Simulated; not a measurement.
# A defect in a wire: armchair GaN nanoribbon (N = 3, H edges), divacancy of Ga and N

Aim: how much does this defect scatter, and at which energies?

Program: an electronic-structure code. Level of theory: DFT PBE, plane waves, PAW; relaxation of a wire's period, in the first sound run; inputs show where later runs differ. Results are calculated unless marked as measured.

Most raw output is cut from this account.

## (1) Starting point

The cell holds 10 atoms: 3 Ga, 3 N and 4 H. Its edges and angles: a = 12.854 Å, b = 7.000 Å, c = 5.550 Å, α = 90.0°, β = 90.0°, γ = 90.0°. Vacuum lies along a and b. The structure's axis is c.

## (2) The relaxed wire

Band widths follow the bond lengths, so the wire is relaxed first. The atoms and the third cell vector are free; the box across stays fixed as vacuum. A Fermi-Dirac smearing is set since the result may be a metal. The pressure printed is a third of the stress's trace over the whole box, vacuum included; only the stress along the axis is relaxed.

input.yaml reads:

```yaml
crystal:
  lattice:
    - [12.854, 0.0, 0.0]
    - [0.0, 7.0, 0.0]
    - [0.0, 0.0, 5.55]
  atoms:
    - { symbol: Ga, position: [0.375371003, 0.5, 0.0] }
    - { symbol: Ga, position: [0.624654805, 0.5, 0.0] }
    - { symbol: "N", position: [0.375371003, 0.5, 0.333333333] }
    - { symbol: "N", position: [0.624654805, 0.5, 0.333333333] }
    - { symbol: H, position: [0.306649522, 0.5, 0.425225225] }
    - { symbol: H, position: [0.693376285, 0.5, 0.425225225] }
    - { symbol: Ga, position: [0.500012904, 0.5, 0.5] }
    - { symbol: "N", position: [0.500012904, 0.5, 0.833333333] }
    - { symbol: H, position: [0.272288782, 0.5, 0.862162162] }
    - { symbol: H, position: [0.727737026, 0.5, 0.862162162] }
kpoints:
  mp_grid: { grid: [1, 1, 15] }
scf:
  occupations: { method: fermi_dirac, width: 0.05 }
hamiltonian:
  xc: pbe
relax:
  cell: { fix: [a, b, alpha, beta, gamma] }
  max_steps: 60
```

Started as:

```console
$ dft run input.yaml --threads 4 --pin off --max-ram 16384MiB --backend cpu --events-out ev --progress --plain --runs-dir out
```

Elapsed: 25 s, on 4 threads of Arm Neoverse V1, shared host; peak memory 0.82 GiB.

Step by step:

```
step  energy less that of the first step (eV)  largest force component (eV/Å)  pressure (GPa)  volume (Å³)
   1                                   0.0000                          0.6385            0.00       499.38
   2                                  -0.0937                          0.2465           -0.02       500.69
   3                                  -0.1017                          0.1047            0.03       502.44
   4                                  -0.1021                          0.0425            0.03       502.89
   5                                  -0.1020                          0.0223            0.05       503.43
   6                                  -0.1021                          0.0041            0.04       503.39
  7*                                  -0.1042                          0.0035            0.05       503.39
```

Relaxation steps marked * repeat the geometry before them on a plane-wave basis chosen anew for their cell, so energy and pressure can jump there.

Forces are held to the 4 operations that the run works with; a distortion that breaks them can't arise in this run.

```
cell as run  before  after  change
      c (Å)   5.550  5.595  +0.8 %
```

The atoms that moved most (Å, along periodic axes as changes of fractional coordinates times the final cell, across vacuum about the mean position):

```
atom      dx     dy      dz  length
  H5   0.062  0.000  -0.040   0.074
  H6  -0.062  0.000  -0.040   0.074
  N4  -0.065  0.000  -0.027   0.071
  N3   0.065  0.000  -0.027   0.071
 Ga7   0.000  0.000   0.054   0.054
  H9  -0.051  0.000   0.013   0.052
 H10   0.051  0.000   0.013   0.052
  N8   0.000  0.000   0.041   0.041
```

Numbers from this step:

- cell length along the wire: 5.595 Å

The cell's length comes to 5.595 Å with spin left out.

## (3) The wire at its relaxed period

This step: DFT PBE, plane waves, PAW; channels and complex bands of a perfect wire.

At the relaxed period the Bloch states of the perfect wire are found at each energy: those that move forward count the open channels, and those that decay describe how a disturbance dies away inside the wire itself. An energy step of 0.05 eV is too coarse for the program's thermal average, and saves time.

input.yaml reads:

```yaml
crystal:
  lattice:
    - [12.854, 0.0, 0.0]
    - [0.0, 7.0, 0.0]
    - [0.0, 0.0, 5.5946143094]
  atoms:
    - { symbol: Ga, position: [0.373812837, 0.5, 0.00112218] }
    - { symbol: Ga, position: [0.626212971, 0.5, 0.00112218] }
    - { symbol: "N", position: [0.380441043, 0.5, 0.32850313] }
    - { symbol: "N", position: [0.619584765, 0.5, 0.32850313] }
    - { symbol: H, position: [0.31150504, 0.5, 0.418122411] }
    - { symbol: H, position: [0.688520767, 0.5, 0.418122411] }
    - { symbol: Ga, position: [0.500012904, 0.5, 0.509731528] }
    - { symbol: "N", position: [0.500012904, 0.5, 0.840669229] }
    - { symbol: H, position: [0.268342206, 0.5, 0.864439287] }
    - { symbol: H, position: [0.731683601, 0.5, 0.864439287] }
kpoints:
  mp_grid: { grid: [1, 1, 15] }
scf:
  occupations: { method: fermi_dirac, width: 0.05 }
hamiltonian:
  xc: pbe
output:
  transmission:
    e_range: [-1.5, 1.5]
    de: 0.05
    kmesh: [1, 1]
    reduced_basis: true
    leads: [[0, 0]]
basis:
  ecutwfc: "340 eV"
```

Elapsed: 32 s, on 4 threads; peak memory 0.95 GiB; 1.8 min of CPU time.

Numbers from this step:

| Item | Value |
| --- | --- |
| channels at the energy nearest the Fermi level, one spin | 0 |
| slowest decay in the lead at the energy nearest the Fermi level | 0.4042 Å⁻¹ |
| band gap | 3.628 eV |

The open channels of the lead, one spin stays at 0 for energy from -1.5 to 1.5 eV.

The slowest values at each energy, most degenerate partners merged, listed up to 1.5 1/Å. The Im kz of the slowest decaying states by energy, zero at the Fermi level:

```
energy (eV)  decay 1 (Å⁻¹)  decay 2 (Å⁻¹)  decay 3 (Å⁻¹)  decay 4 (Å⁻¹)
      -1.50          0.242          0.398          0.403          0.541
      -1.40          0.274          0.400          0.407          0.551
      -1.25          0.312          0.404          0.411          0.565
      -1.15          0.333          0.405          0.414          0.573
      -1.00          0.361          0.408          0.417          0.585
      -0.90          0.377          0.408          0.419          0.592
      -0.80          0.391          0.409          0.420          0.598
      -0.65          0.410          0.410          0.421          0.607
      -0.55          0.410          0.421          0.421          0.612
      -0.40          0.409          0.421          0.435          0.620
      -0.30          0.408          0.420          0.444          0.624
      -0.20          0.407          0.419          0.452          0.629
      -0.05          0.405          0.416          0.462          0.635
       0.00          0.404          0.415          0.465          0.637
       0.05          0.403          0.414          0.468          0.636
       0.20          0.400          0.410          0.476          0.628
       0.30          0.398          0.407          0.480          0.623
       0.40          0.395          0.403          0.484          0.616
       0.55          0.390          0.397          0.488          0.606
       0.65          0.386          0.391          0.491          0.598
       0.80          0.380          0.383          0.493          0.584
       0.90          0.376          0.376          0.494          0.574
       1.00          0.369          0.371          0.495          0.564
       1.15          0.356          0.362          0.494          0.546
       1.25          0.346          0.356          0.493          0.533
       1.40          0.328          0.346          0.490          0.511
       1.50          0.313          0.339          0.487          0.495
```

By hand: a barrier of this wire, of length L, would pass T ∝ exp(−2κL) at this energy; with κ = 0.404 Å⁻¹ one decade takes ln 10 / (2κ) = 2.85 Å.

At the computed energy nearest the Fermi level there are 0 channels a spin; the gap is 3.63 eV.

## (4) Relaxation of the scattering region

This step: DFT PBE, plane waves, PAW; relaxation of a junction in a wire, ends held.

System of this step: armchair GaN nanoribbon (N = 3, H edges), divacancy of Ga and N. The cell holds 68 atoms: 20 Ga, 20 N and 28 H. Its edges and angles: a = 12.854 Å, b = 7.000 Å, c = 39.162 Å, α = 90.0°, β = 90.0°, γ = 90.0°. Regions: held atoms, 40 atoms (12 Ga, 12 N and 16 H); free atoms, 28 atoms (8 Ga, 8 N and 12 H). Vacuum lies along a and b. The structure's axis is c.

28 atoms at the defect are free to relax, while 40 stay where the perfect wire has them, so that the ends still repeat as a lead. The cutoff is set under the files' recommended one to save time.

input.yaml reads:

```yaml
crystal:
  lattice:
    - [12.854, 0.0, 0.0]
    - [0.0, 7.0, 0.0]
    - [0.0, 0.0, 39.1623001656]
  atoms:
    - { symbol: Ga, position: [0.373812837, 0.5, 0.000160311] }
    - { symbol: Ga, position: [0.626212971, 0.5, 0.000160311] }
    - { symbol: "N", position: [0.380441043, 0.5, 0.046929019] }
    - { symbol: "N", position: [0.619584765, 0.5, 0.046929019] }
    - { symbol: H, position: [0.31150504, 0.5, 0.059731773] }
    - { symbol: H, position: [0.688520767, 0.5, 0.059731773] }
    - { symbol: Ga, position: [0.500012904, 0.5, 0.07281879] }
    - { symbol: "N", position: [0.500012904, 0.5, 0.120095604] }
    - { symbol: H, position: [0.268342206, 0.5, 0.123491327] }
    - { symbol: H, position: [0.731683601, 0.5, 0.123491327] }
    - { symbol: Ga, position: [0.373812837, 0.5, 0.143017454] }
    - { symbol: Ga, position: [0.626212971, 0.5, 0.143017454] }
    - { symbol: "N", position: [0.380441043, 0.5, 0.189786161] }
    - { symbol: "N", position: [0.619584765, 0.5, 0.189786161] }
    - { symbol: H, position: [0.31150504, 0.5, 0.202588916] }
    - { symbol: H, position: [0.688520767, 0.5, 0.202588916] }
    - { symbol: Ga, position: [0.500012904, 0.5, 0.215675933] }
    - { symbol: "N", position: [0.500012904, 0.5, 0.262952747] }
    - { symbol: H, position: [0.268342206, 0.5, 0.26634847] }
    - { symbol: H, position: [0.731683601, 0.5, 0.26634847] }
    - { symbol: Ga, position: [0.373812837, 0.5, 0.285874597] }
    - { symbol: Ga, position: [0.626212971, 0.5, 0.285874597] }
    - { symbol: "N", position: [0.380441043, 0.5, 0.332643304] }
    - { symbol: "N", position: [0.619584765, 0.5, 0.332643304] }
    - { symbol: H, position: [0.31150504, 0.5, 0.345446059] }
    - { symbol: H, position: [0.688520767, 0.5, 0.345446059] }
    - { symbol: Ga, position: [0.500012904, 0.5, 0.358533075] }
    - { symbol: "N", position: [0.500012904, 0.5, 0.40580989] }
    - { symbol: H, position: [0.268342206, 0.5, 0.409205612] }
    - { symbol: H, position: [0.731683601, 0.5, 0.409205612] }
    - { symbol: Ga, position: [0.373812837, 0.5, 0.42873174] }
    - { symbol: Ga, position: [0.626212971, 0.5, 0.42873174] }
    - { symbol: "N", position: [0.380441043, 0.5, 0.475500447] }
    - { symbol: "N", position: [0.619584765, 0.5, 0.475500447] }
    - { symbol: H, position: [0.31150504, 0.5, 0.488303202] }
    - { symbol: H, position: [0.688520767, 0.5, 0.488303202] }
    - { symbol: H, position: [0.268342206, 0.5, 0.552062755] }
    - { symbol: H, position: [0.731683601, 0.5, 0.552062755] }
    - { symbol: Ga, position: [0.373812837, 0.5, 0.571588883] }
    - { symbol: Ga, position: [0.626212971, 0.5, 0.571588883] }
    - { symbol: "N", position: [0.380441043, 0.5, 0.61835759] }
    - { symbol: "N", position: [0.619584765, 0.5, 0.61835759] }
    - { symbol: H, position: [0.31150504, 0.5, 0.631160344] }
    - { symbol: H, position: [0.688520767, 0.5, 0.631160344] }
    - { symbol: Ga, position: [0.500012904, 0.5, 0.644247361] }
    - { symbol: "N", position: [0.500012904, 0.5, 0.691524176] }
    - { symbol: H, position: [0.268342206, 0.5, 0.694919898] }
    - { symbol: H, position: [0.731683601, 0.5, 0.694919898] }
    - { symbol: Ga, position: [0.373812837, 0.5, 0.714446026] }
    - { symbol: Ga, position: [0.626212971, 0.5, 0.714446026] }
    - { symbol: "N", position: [0.380441043, 0.5, 0.761214733] }
    - { symbol: "N", position: [0.619584765, 0.5, 0.761214733] }
    - { symbol: H, position: [0.31150504, 0.5, 0.774017487] }
    - { symbol: H, position: [0.688520767, 0.5, 0.774017487] }
    - { symbol: Ga, position: [0.500012904, 0.5, 0.787104504] }
    - { symbol: "N", position: [0.500012904, 0.5, 0.834381318] }
    - { symbol: H, position: [0.268342206, 0.5, 0.837777041] }
    - { symbol: H, position: [0.731683601, 0.5, 0.837777041] }
    - { symbol: Ga, position: [0.373812837, 0.5, 0.857303169] }
    - { symbol: Ga, position: [0.626212971, 0.5, 0.857303169] }
    - { symbol: "N", position: [0.380441043, 0.5, 0.904071876] }
    - { symbol: "N", position: [0.619584765, 0.5, 0.904071876] }
    - { symbol: H, position: [0.31150504, 0.5, 0.91687463] }
    - { symbol: H, position: [0.688520767, 0.5, 0.91687463] }
    - { symbol: Ga, position: [0.500012904, 0.5, 0.929961647] }
    - { symbol: "N", position: [0.500012904, 0.5, 0.977238461] }
    - { symbol: H, position: [0.268342206, 0.5, 0.980634184] }
    - { symbol: H, position: [0.731683601, 0.5, 0.980634184] }
kpoints:
  mp_grid: { grid: [1, 1, 1] }
scf:
  occupations: { method: fermi_dirac, width: 0.1 }
hamiltonian:
  xc: pbe
relax:
  constraints:
    - { sites: [0, 1, 2, 3, 4, 5, 6, 7, 8, 9, 10, 11, 12, 13, 14, 15, 16, 17, 18, 19, 48, 49, 50, 51, 52, 53, 54, 55, 56, 57, 58, 59, 60, 61, 62, 63, 64, 65, 66, 67] }
  f_tol: 0.07
  max_steps: 30
basis:
  ecutwfc: "340 eV"
```

It took 3.8 min on 4 threads; peak memory 2.3 GiB; 15 min of CPU time.

The steps of the relaxation:

```
step  energy less that of the first step (eV)  largest force component (eV/Å)
   1                                   0.0000                          1.4555
   2                                  -0.5346                          0.9663
   3                                  -0.8514                          0.5746
   4                                  -0.9113                          0.1959
   5                                  -1.0092                          0.4080
   6                                  -1.1951                          0.6680
   7                                  -1.5561                          0.8652
   8                                  -2.1769                          1.5521
   9                                  -3.1193                          2.5506
  10                                  -4.1134                          3.1416
  11                                  -4.6765                          3.8663
  12                                  -4.9315                          0.8797
  13                                  -4.9755                          0.5357
  14                                  -4.9915                          0.1081
  15                                  -4.9922                          0.0196
```

Forces are held to the 4 operations that the run works with; a distortion that breaks them can't arise in this run.

The atoms that moved most (Å):

```
atom      dx     dy      dz  length
 H35   1.299  0.000   0.416   1.365
 H36  -1.299  0.000   0.416   1.365
 N34  -0.828  0.000  -0.010   0.828
 N33   0.828  0.000  -0.010   0.828
 H30   0.027  0.000   0.630   0.631
 H29  -0.027  0.000   0.630   0.631
 H37   0.512  0.000  -0.235   0.564
 H38  -0.512  0.000  -0.235   0.564
```

Numbers from this step:

- energy at zero smearing: -83782.7800 eV

The largest force component on a free atom ends at 0.020 eV/Å, under the limit of 0.07.  2 atoms of the wire itself, hydrogen apart, moved by over 0.45 Å, up to 0.83 Å.

(Part 1 of 2 ends here.)

[Logs are printed without paths, hosts, clocks, repeated set-up lines and the standing remarks that a program may print on its own settings, such as how far it seeks lower states.]

[Hosts, paths, dates, database ids (printed as entryN), source tags and the programs' standing remarks are cut or masked in the printed files.]
